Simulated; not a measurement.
# Stack of 2H-MoSSe under Hf2NS2 MXene, unshifted in a perpendicular field

Aim: how the stack of 2H-MoSSe under Hf2NS2 MXene, unshifted screens a field along its normal, and what the field does to its bands. A positive field points along +c.

Calculated with an electronic-structure code; plane-wave DFT, PBE-D3(BJ), built-in PAW.

This is a report of a sequence of runs, with most program output left out.

## 1. The starting structure

The cell holds 8 atoms: 1 Se, 1 Mo, 3 S, 2 Hf and 1 N. Its edges and angles: a = 3.234 Å, b = 3.234 Å, c = 56.242 Å, α = 90.0°, β = 90.0°, γ = 120.0°. Regions: layer 1: 2H-MoSSe, 3 atoms (1 Se, 1 Mo and 1 S); layer 2: Hf2NS2 MXene, 5 atoms (2 S, 2 Hf and 1 N). Vacuum lies along c.

## 2. Relaxing the slab

The starting cell is a guess, so the in-plane lattice and the atoms are relaxed first, with the slab cut off from its images along the normal.

The input, input.yaml:

```yaml
crystal:
  lattice:
    - [3.23375, 0.0, 0.0]
    - [-1.616875, 2.8005096495, 0.0]
    - [0.0, 0.0, 56.2415208284]
  atoms:
    - { symbol: Se, position: [0.3333333333, 0.6666666667, 0.3876139848] }
    - { symbol: Mo, position: [0.0, 0.0, 0.4197686179] }
    - { symbol: S, position: [0.3333333333, 0.6666666667, 0.447944348] }
    - { symbol: S, position: [0.3333333333, 0.6666666667, 0.5012857221] }
    - { symbol: Hf, position: [0.6666666667, 0.3333333333, 0.5342628699], spin: 1.0 }
    - { symbol: "N", position: [0.0, 0.0, 0.5568358686] }
    - { symbol: Hf, position: [0.3333333333, 0.6666666667, 0.5794088673], spin: 1.0 }
    - { symbol: S, position: [0.6666666667, 0.3333333333, 0.6123860152] }
  periodic: [true, true, false]
magnetization:
  spin_polarized: true
kpoints:
  mp_grid: { grid: [12, 12, 1] }
hamiltonian:
  xc: pbe
  dispersion: d3bj
scf:
  occupations: { method: fermi_dirac, width: 0.05 }
  convergence: { dr2_threshold: 1.0e-09 }
relax:
  f_tol: 0.004
  max_steps: 90
  cell: {}
output:
  write_potential: true
  write_density: true
  volumetric_format: npy
```

Run with:

```
$ dft run input.yaml --threads 4 --pin off --max-ram 12288MiB --backend cpu --events-out ev --progress --plain --runs-dir out
```

Elapsed: 4.4 min, on 4 threads of Intel Xeon 6975P-C (Granite Rapids), shared host; peak memory 1.8 GiB.

Step by step:

```
step  energy less that of the first step (eV)  largest force component (eV/Å)  volume (Å³)
   1                                   0.0000                          2.7245       509.33
   2                                  -0.8287                          1.0799       515.62
   3                                  -0.7657                          1.6137       554.36
   4                                  -0.9752                          0.0756       536.96
   5                                  -0.9755                          0.0164       537.37
   6                                  -0.9750                          0.0827       537.37
   7                                  -0.9756                          0.0011       537.37
  8*                                  -0.9814                          0.0025       537.37
   9                                  -0.9813                          0.0014       537.58
 10*                                  -0.9814                          0.0014       537.58
```

Relaxation steps marked * repeat the geometry before them on a plane-wave basis chosen anew for their cell, so energy and pressure can jump there. Relaxation steps 3, 6 were tried and not accepted.

Forces are held to the 6 operations that the run works with; a distortion that breaks them can't arise in this run.

```
cell as run  before  after  change
      a (Å)   3.234  3.322  +2.7 %
      b (Å)   3.234  3.322  +2.7 %
```

The atoms that moved most (Å, along periodic axes as changes of fractional coordinates times the final cell, across vacuum about the mean position):

```
atom     dx     dy      dz  length
  S4  0.000  0.000   0.254   0.254
  S8  0.000  0.000  -0.254   0.254
 Se1  0.000  0.000   0.121   0.121
  S3  0.000  0.000  -0.104   0.104
 Hf5  0.000  0.000  -0.019   0.019
 Hf7  0.000  0.000   0.015   0.015
 Mo2  0.000  0.000  -0.014   0.014
```

Final coordinates:

```cif
data_structure
_symmetry_space_group_name_H-M 'P 1'
_symmetry_Int_Tables_number 1
_cell_length_a 3.3222
_cell_length_b 3.3222
_cell_length_c 56.2415
_cell_angle_alpha 90.000
_cell_angle_beta 90.000
_cell_angle_gamma 120.000
_cell_volume 537.58
loop_
_atom_site_label
_atom_site_type_symbol
_atom_site_fract_x
_atom_site_fract_y
_atom_site_fract_z
_atom_site_occupancy
Se1 Se 0.33333 0.66667 0.38976 1
Mo2 Mo 0.00000 0.00000 0.41951 1
S3 S 0.33333 0.66667 0.44610 1
S4 S 0.33333 0.66667 0.50580 1
Hf5 Hf 0.66667 0.33333 0.53393 1
N6 N 0.00000 0.00000 0.55686 1
Hf7 Hf 0.33333 0.66667 0.57967 1
S8 S 0.66667 0.33333 0.60788 1
```

This step gave:

```
energy at zero smearing : -44970.5187 eV
```

The lattice constant a goes from 3.234 to 3.322 Å.

## 3. Single point, field 0

A sawtooth potential applies the field, turning back in the middle of the vacuum. With the dipole correction the typed value is the field outside the slab. The induced dipole is small, so the SCF threshold is tight.

The cell differs from the one that the last finished run ended in (c 56.242 → 30.267 Å).

The input, input.yaml:

```yaml
crystal:
  lattice:
    - [3.3222026693, 0.0, 0.0]
    - [-1.6611013347, 2.8771119081, 0.0]
    - [0.0, 0.0, 30.26725067]
  atoms:
    - { symbol: Se, position: [0.3333333333, 0.6666666667, 0.2973510907] }
    - { symbol: Mo, position: [0.0, 0.0, 0.352636393] }
    - { symbol: S, position: [0.3333333333, 0.6666666667, 0.4020466788] }
    - { symbol: S, position: [0.3333333333, 0.6666666667, 0.5129746486] }
    - { symbol: Hf, position: [0.6666666667, 0.3333333333, 0.5652443288] }
    - { symbol: "N", position: [0.0, 0.0, 0.6078524056] }
    - { symbol: Hf, position: [0.3333333333, 0.6666666667, 0.6502389594] }
    - { symbol: S, position: [0.6666666667, 0.3333333333, 0.7026489093] }
kpoints:
  mp_grid: { grid: [18, 18, 1] }
  band_path:
    path: [[0, 0, 0], [0.5, 0, 0], [0.33333333, 0.33333333, 0], [0, 0, 0]]
    npoints: 16
hamiltonian:
  xc: pbe
  dispersion: d3bj
scf:
  occupations: { method: fermi_dirac, width: 0.02585 }
  convergence: { dr2_threshold: 1.0e-10 }
efield:
  axis: 3
  dipole_correction: true
  ramp_position: 0.97
  ramp_width: 0.06
  amplitude: 0
output:
  dos: { projected: true, e_range: [-6, 5] }
  bader: true
  write_potential: true
  write_density: true
  volumetric_format: npy
  elf: true
```

Elapsed: 29 s, on 4 threads; peak memory 1.3 GiB; 1.9 min of CPU time.

This step gave:

| Quantity | Value |
| --- | --- |
| energy at zero smearing | -44970.5265 eV |
| work function, upper face | 5.567 eV |
| work function, lower face | 4.648 eV |
| dipole along the normal | -0.04856 e·Å |
| step between the vacuum levels | 0.9193 eV |

Running mean over a fixed 2.7 Å (it still follows the layers) of the planar mean; the ramp of the sawtooth is left out. Electron's electrostatic potential energy less the Fermi level against z:

z (Å), electron's electrostatic potential energy less the Fermi level (eV) and a bar from the least value:
```
        4        4.6 ############################
        5        4.6 ############################
        6        4.6 ############################
        7        3.7 ###########################
        8        0.2 ####################
        9       -4.3 ############
       10       -9.6 #
       11      -10.4 
       12       -6.6 #######
       13       -0.4 ###################
       14        2.0 #######################
       15       -1.4 #################
       16       -7.3 ######
       17       -9.4 ##
       18      -10.0 #
       19       -9.9 #
       20       -9.2 ##
       21       -5.9 ########
       22       -0.4 ###################
       23        4.1 ###########################
       24        5.5 ##############################
       25        5.6 ##############################
       26        5.6 ##############################
       27        5.6 ##############################
```

The density of states has structure finer than the step of the table below, so its rows give means over 0.2 eV, whole bins alone (the curve runs from -6 to 1.99 eV). Peaks (eV: height): -5.67: 12.0, -5.42: 14.1, -4.51: 14.7, -4.15: 24.3, -3.74: 20.8, -2.09: 13.1, 1.14: 11.0.

Density of states against energy, zero at the Fermi level; means over each step:

energy (eV), density of states (states/eV a cell) and a bar from the least value:
```
     -5.8        2.8 #######
     -5.6        6.1 ###################
     -5.4        9.1 ##############################
     -5.2        3.5 #########
     -5.0        4.3 ############
     -4.8        7.6 #########################
     -4.6        6.5 ####################
     -4.4        7.7 #########################
     -4.2        8.5 ############################
     -4.0        3.5 #########
     -3.8        6.8 #####################
     -3.6        5.6 #################
     -3.4        6.8 ######################
     -3.2        6.0 ##################
     -3.0        5.3 ################
     -2.8        5.5 ################
     -2.6        6.6 #####################
     -2.4        6.9 ######################
     -2.2        7.8 #########################
     -2.0        8.0 ##########################
     -1.8        6.5 ####################
     -1.6        3.5 #########
     -1.4        4.0 ###########
     -1.2        4.0 ###########
     -1.0        3.2 ########
     -0.8        2.0 ####
     -0.6        1.5 ##
     -0.4        1.2 #
     -0.2        1.0 
      0.0        1.1 
      0.2        1.2 #
      0.4        1.4 #
      0.6        1.2 #
      0.8        1.1 
      1.0        3.1 ########
      1.2        7.9 ##########################
      1.4        6.0 ##################
      1.6        5.4 ################
      1.8        6.0 ##################
```

Projected DOS per atom over height of the atomic layer and energy from the Fermi level. Layers: Se Mo S S Hf N Hf S from below.

Ten even steps from '0' (0.00 states/eV) to '9' (2.79 states/eV), each cell a mean:
```
16303130
39101010
29102020
01000000
00001010
00001010
00001000
01000000
06200000
14110002
42241014
53351015
43241115
21141015
13342024
45620011
11131124
44541113
21212921
11101410
34412621
32200200
```
Columns: height of the atomic layer (Å) from 9 to 21.3 (not evenly spaced); rows upwards: energy from the Fermi level (eV) from -5.96 to 1.96.

The electronic bands at the labelled points (eV, zero at the Fermi level):

```
  point  band 49  band 50  band 51  band 52  band 53  band 54  band 55  band 56
      Γ    -1.68    -0.57    -0.57    -0.40     0.82     0.82     0.94     1.94
halfway    -1.90    -1.86    -1.44    -1.20    -0.53     1.28     1.51     1.91
      M    -2.08    -1.69    -1.61    -1.37    -1.09     1.13     1.56     1.57
halfway    -2.76    -2.49    -2.19    -1.01    -0.05     1.01     1.89     2.46
      K    -3.15    -2.91    -2.41    -0.77     0.57     1.64     1.67     2.15
halfway    -2.22    -2.00    -1.76    -1.24     0.43     0.84     1.10     1.47
      Γ    -1.68    -0.57    -0.57    -0.40     0.82     0.82     0.94     1.94
```

ELF in the ca plane at fractional y = 0.667, with atoms of Se and S and Hf within 0.2 Å of it. It is the smooth field of the valence electrons, not physical close to the nuclei.

Ten even steps from '0' (0.00) to '9' (0.93), each cell a mean:
```
23332123123321000023331122246521257888642000
11221133112110000001211122246531367888752000
45654222235653100256653111245311136777531000
88777422478888401689886311132135423554310000
97567522686699613897578631221378851221000000
96236523662189713994047742211588872010000000
96357522674389713895258642211488862110000000
88777522588899512798887521221267632342100000
77776322357776301478875211134212225776421000
```
Columns run along c (16.0 Å, from fractional 0.27 to 0.80 of the cell), rows up along a (3.3 Å). Atoms in or near the plane, at fractional coordinates: Se at (0.30, 0.33), S at (0.40, 0.33), S at (0.51, 0.33), Hf at (0.65, 0.33).

Electrostatic potential energy in the ca plane at fractional y = 0.667, with atoms of Se and S and Hf within 0.2 Å of it. With pseudopotentials it is smooth inside the atoms' cores, unlike the true potential.

Ten even steps from '0' (-35 eV) to '9' (9 eV), each cell a mean:
```
87556889999999999886556788888887789999999999
87556889999999999876456788888887789999999999
87667888999999998887667888777788889999999999
68888754689999865577778887423578999999999999
47888500169999610158888874000158999999999999
46887202048998302038888873000048999999999999
46887301058998401038888873000058999999999999
57888631479999732368888886201368999999999999
88777877899999987787777887655788899999999999
```
Columns run along c (16.0 Å, from fractional 0.32 to 0.85 of the cell; values clipped at the 3rd and 97th percentile), rows up along a (3.3 Å). Atoms in or near the plane, at fractional coordinates: S at (0.40, 0.33), S at (0.51, 0.33), Hf at (0.65, 0.33).

Valence density in the ca plane at fractional y = 0.667, with atoms of Se and S and Hf within 0.2 Å of it. It is the smooth field of the valence electrons, not physical close to the nuclei.

Ten steps, logarithmic in the rise over the least value, from '0' (0 e/Å³) to '9' (27 e/Å³), each cell a mean:
```
11222111000000001111222221111112211000000000
11222110000000000112222221111112211000000000
11221111100000011111221111111112110000000000
21111222210000122221111111344311110000000000
32112333321001233332110013688521000000000000
42112321331001331332100014899731000000000000
42112332321001332332100013799631000000000000
22111233321001233321111112566421100000000000
21111222110000112211111111222211110000000000
```
Columns run along c (16.0 Å, from fractional 0.32 to 0.85 of the cell), rows up along a (3.3 Å). Atoms in or near the plane, at fractional coordinates: S at (0.40, 0.33), S at (0.51, 0.33), Hf at (0.65, 0.33).

The work function of the upper face is 5.57 eV.

## 4. Single point, field 0.05 V/Å

input.yaml: that of step 3 with these lines changed.

```diff
@@ -30,6 +30,4 @@
   ramp_width: 0.06
-  amplitude: 0
+  amplitude: 0.05
 output:
-  dos: { projected: true, e_range: [-6, 5] }
-  bader: true
   write_potential: true
@@ -37,2 +35 @@
   volumetric_format: npy
-  elf: true
```

Run time: 22 s. Hardware: 4 threads; peak memory 1.2 GiB.

The dipole is -0.0136 e·Å, 0.0349 e·Å from its value without field.

## 5. Atoms held, field -0.05 V/Å

input.yaml: that of step 4 with these lines changed.

```diff
@@ -30,3 +30,3 @@
   ramp_width: 0.06
-  amplitude: 0.05
+  amplitude: -0.05
 output:
```

Wall time 22 s (4 threads); peak memory 1.2 GiB.

The dipole is -0.0835 e·Å, -0.0350 e·Å from its value without field.

## 6. Single point, field 0.1 V/Å

input.yaml: that of step 5 with these lines changed.

```diff
@@ -30,3 +30,3 @@
   ramp_width: 0.06
-  amplitude: -0.05
+  amplitude: 0.1
 output:
```

Wall time 22 s (4 threads); peak memory 1.2 GiB.

The dipole is 0.0213 e·Å, 0.0699 e·Å from its value without field.

## 7. Atoms held, field 0.2 V/Å

input.yaml: that of step 6 with these lines changed.

```diff
@@ -30,3 +30,3 @@
   ramp_width: 0.06
-  amplitude: 0.1
+  amplitude: 0.2
 output:
```

Run time: 22 s. Hardware: 4 threads; peak memory 1.2 GiB.

The dipole is 0.0911 e·Å, 0.140 e·Å from its value without field.

## 8. Single point, field 0.3 V/Å

input.yaml: that of step 7 with these lines changed.

```diff
@@ -30,4 +30,6 @@
   ramp_width: 0.06
-  amplitude: 0.2
+  amplitude: 0.3
 output:
+  dos: { projected: true, e_range: [-6, 5] }
+  bader: true
   write_potential: true
@@ -35 +37,2 @@
   volumetric_format: npy
+  elf: true
```

Run time: 33 s. Hardware: 4 threads; peak memory 1.3 GiB; 2.1 min of CPU time.

The dipole is 0.161 e·Å, 0.209 e·Å from its value without field.

## 9. Response, atoms held

This step: plane-wave DFT, PBE-D3(BJ), built-in PAW; response to a field along the normal, atoms held.

The dipoles give the slope, and the difference of two potentials shows where the field is screened.

Numbers from this step:

| Item | Value |
| --- | --- |
| equivalent conductor thickness p/(ε₀AE) | 13.23 Å |
| distance between the outer atoms | 12.27 Å |

The dipole of the cell by applied field:

```
applied field (V/Å)  dipole of the cell (e·Å)
             -0.050                   -0.0835
              0.000                   -0.0486
              0.050                   -0.0136
              0.100                    0.0213
              0.200                    0.0911
              0.300                     0.161
```

Local field over the applied field, running mean. From the potentials at -0.05 and 0.05 V/Å; running mean over 2.5 Å. Table of local field over applied field by z:

```
z (Å)  local field over applied field
    5                           0.995
    6                           0.960
    7                           0.784
    8                           0.449
    9                           0.143
   10                          0.0430
   11                          0.0418
   12                          0.0996
   13                           0.261
   14                           0.320
   15                           0.200
   16                          0.0530
   17                          0.0324
   18                          0.0430
   19                          0.0476
   20                          0.0460
   21                           0.117
   22                           0.409
   23                           0.763
   24                           0.960
   25                           0.996
   26                           1.000
```

Electrons, planar mean, per unit field. Table of induced electron density by z:

z (Å), induced electron density (e/Å³ per V/Å) and a bar from the least value:
```
      4.5    0.00001 ###############
      5.0    0.00002 ###############
      5.5    0.00007 ################
      6.0    0.00019 ################
      6.5    0.00051 #################
      7.0    0.00126 #####################
      7.5    0.00266 ##########################
      8.0    0.00351 ##############################
      8.5    0.00154 ######################
      9.0    0.00083 ###################
      9.5    0.00052 ##################
     10.0   -0.00068 ############
     10.5    0.00014 ################
     11.0    0.00019 ################
     11.5   -0.00004 ###############
     12.0   -0.00066 #############
     12.5   -0.00075 ############
     13.0   -0.00211 ######
     13.5   -0.00131 ##########
     14.0    0.00044 #################
     14.5    0.00216 ########################
     15.0    0.00193 #######################
     15.5    0.00027 ################
     16.0    0.00039 #################
     16.5   -0.00030 ##############
     17.0   -0.00032 ##############
     17.5    0.00017 ################
     18.0    0.00015 ################
     18.5    0.00000 ###############
     19.0   -0.00034 ##############
     19.5   -0.00010 ###############
     20.0    0.00056 ##################
     20.5    0.00014 ################
     21.0   -0.00078 ############
     21.5   -0.00115 ##########
     22.0   -0.00366 
     22.5   -0.00314 ##
     23.0   -0.00145 #########
     23.5   -0.00053 #############
     24.0   -0.00018 ###############
     24.5   -0.00005 ###############
     25.0   -0.00002 ###############
     25.5    0.00000 ###############
     26.0    0.00000 ###############
```

By hand: between -0.05 and 0.05 V/Å the dipole changes by 0.06991 e·Å, a slope of 0.6991 e·Å²/V. A perfect conductor of thickness t has p = ε₀AEt, so t = 180.95 × 0.6991 / 9.558 = 13.24 Å (e/ε₀ = 180.95 V·Å, A in Å²).

The induced dipole is that of a conductor 13.23 Å thick.

(Part 1 of 2 ends here.)

[Logs are printed without paths, hosts, clocks, repeated set-up lines and the standing remarks that a program may print on its own settings, such as how far it seeks lower states.]

[Hosts, paths, dates, database ids (printed as entryN), source tags and the programs' standing remarks are cut or masked in the printed files.]

[Maps of the electrostatic potential energy from the program leave out the sawtooth potential of an applied field or a dipole correction, so their vacuum need not be flat; planar profiles and work functions include it.]

[The density of states shown here was stored with 400 of the rows of the run's finer table, so its peaks can read low, often by over a quarter, or be missed, and its means over a window can be off by a tenth or more.]
